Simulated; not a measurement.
## S on Zr(0001): change of the work function: the clean slab

Plane-wave DFT, PBE, built-in PAW.

The input, input.yaml:

```yaml
crystal:
  lattice:
    - [3.23, 0.0, 0.0]
    - [1.615, 2.7972620542, 0.0]
    - [0.0, 0.0, 25.718085]
  atoms:
    - { symbol: Zr, position: [0.6666666667, 0.6666666667, 0.3499482951] }
    - { symbol: Zr, position: [0.0, 0.0, 0.449982765] }
    - { symbol: Zr, position: [0.6666666667, 0.6666666667, 0.550017235] }
    - { symbol: Zr, position: [0.0, 0.0, 0.6500517049] }
kpoints:
  mp_grid: { grid: [12, 12, 1] }
hamiltonian:
  xc: pbe
scf:
  occupations: { method: fermi_dirac, width: 0.1 }
  convergence: { dr2_threshold: 1.0e-08 }
efield:
  axis: 3
  dipole_correction: true
  ramp_position: 0.97
  ramp_width: 0.06
relax:
  f_tol: 0.02
  max_steps: 60
  constraints: [{ sites: [0, 1] }]
output:
  write_potential: true
  write_density: true
  volumetric_format: npy
```

Launch:

```console
$ dft run input.yaml --threads 4 --pin off --max-ram 16384MiB --backend cpu --events-out ev --progress --plain --runs-dir out
```

Before running it: what should come out for the work function, upper face; and electron's electrostatic potential energy less the Fermi level against z?

In the vacuum the potential turns flat, and its height over the Fermi level, 4.18 eV, is the work function of the face beside that plateau.

The run keeps the 6 symmetry operations that it works with, so distortions that break them were not tested.

Relaxation path:

| step | energy less that of the first step (eV) | largest force component (eV/Å) |
| --- | --- | --- |
| 1 | 0.0000 | 0.6086 |
| 2 | -0.0225 | 0.4689 |
| 3 | -0.0383 | 0.0532 |
| 4 | -0.0387 | 0.0081 |

The atoms that moved most (Å):

| atom | dx | dy | dz | length |
| --- | --- | --- | --- | --- |
| Zr3 | 0.000 | 0.000 | 0.100 | 0.100 |
| Zr4 | 0.000 | 0.000 | -0.033 | 0.033 |

Final coordinates:

```cif
data_structure
_symmetry_space_group_name_H-M 'P 1'
_symmetry_Int_Tables_number 1
_cell_length_a 3.2300
_cell_length_b 3.2300
_cell_length_c 25.7181
_cell_angle_alpha 90.000
_cell_angle_beta 90.000
_cell_angle_gamma 60.000
_cell_volume 232.37
loop_
_atom_site_label
_atom_site_type_symbol
_atom_site_fract_x
_atom_site_fract_y
_atom_site_fract_z
_atom_site_occupancy
Zr1 Zr 0.66667 0.66667 0.34995 1
Zr2 Zr 0.00000 0.00000 0.44998 1
Zr3 Zr 0.66667 0.66667 0.55389 1
Zr4 Zr 0.00000 0.00000 0.64875 1
```

This step gave:

```
work function, upper face : 4.165 eV
dipole along the normal   : 7.18e-4 e·Å
```

Running mean over 2.573 Å of the planar mean; the ramp of the sawtooth is left out. Electron's electrostatic potential energy less the Fermi level against z:

| z (Å) | electron's electrostatic potential energy less the Fermi level (eV) |
| --- | --- |
| 3.5 | 4.18 |
| 4.0 | 4.18 |
| 4.5 | 4.17 |
| 5.0 | 4.15 |
| 5.5 | 4.09 |
| 6.0 | 3.92 |
| 6.5 | 3.43 |
| 7.0 | 2.15 |
| 7.5 | -1.01 |
| 8.0 | -5.14 |
| 8.5 | -7.74 |
| 9.0 | -8.45 |
| 9.5 | -8.43 |
| 10.0 | -8.32 |
| 10.5 | -8.28 |
| 11.0 | -8.29 |
| 11.5 | -8.29 |
| 12.0 | -8.16 |
| 12.5 | -7.78 |
| 13.0 | -7.60 |
| 13.5 | -7.92 |
| 14.0 | -8.25 |
| 14.5 | -8.50 |
| 15.0 | -9.02 |
| 15.5 | -9.34 |
| 16.0 | -9.04 |
| 16.5 | -8.65 |
| 17.0 | -8.19 |
| 17.5 | -6.36 |
| 18.0 | -2.56 |
| 18.5 | 1.19 |
| 19.0 | 3.09 |
| 19.5 | 3.78 |
| 20.0 | 4.03 |
| 20.5 | 4.12 |
| 21.0 | 4.15 |
| 21.5 | 4.16 |
| 22.0 | 4.16 |
| 22.5 | 4.16 |

Measured cost of this study's runs, whether or not they are used above (PBE, cutoff 420 eV), all on 4 threads of Arm Neoverse V1, shared host:

| run | formula | atoms | k-mesh | wall time |
| --- | --- | --- | --- | --- |
| relaxation of atoms | Zr | 4 | 12×12×1 | 13 s |
| relaxation of atoms | Zr36S | 37 | 4×4×1 | 15 min |
| relaxation of atoms and DOS | Zr16S | 17 | 6×6×1 | 2.7 min |
| relaxation of atoms and DOS | Zr8S | 18 | 6×6×1 | 6.6 min |
| relaxation of atoms | Zr4S | 5 | 12×12×1 | 19 s |

[Logs are printed without paths, hosts, clocks, repeated set-up lines and the standing remarks that a program may print on its own settings, such as how far it seeks lower states.]

[Hosts, paths, dates, database ids (printed as entryN), source tags and the programs' standing remarks are cut or masked in the printed files.]

[Maps of the electrostatic potential energy from the program leave out the sawtooth potential of an applied field or a dipole correction, so their vacuum need not be flat; planar profiles and work functions include it.]
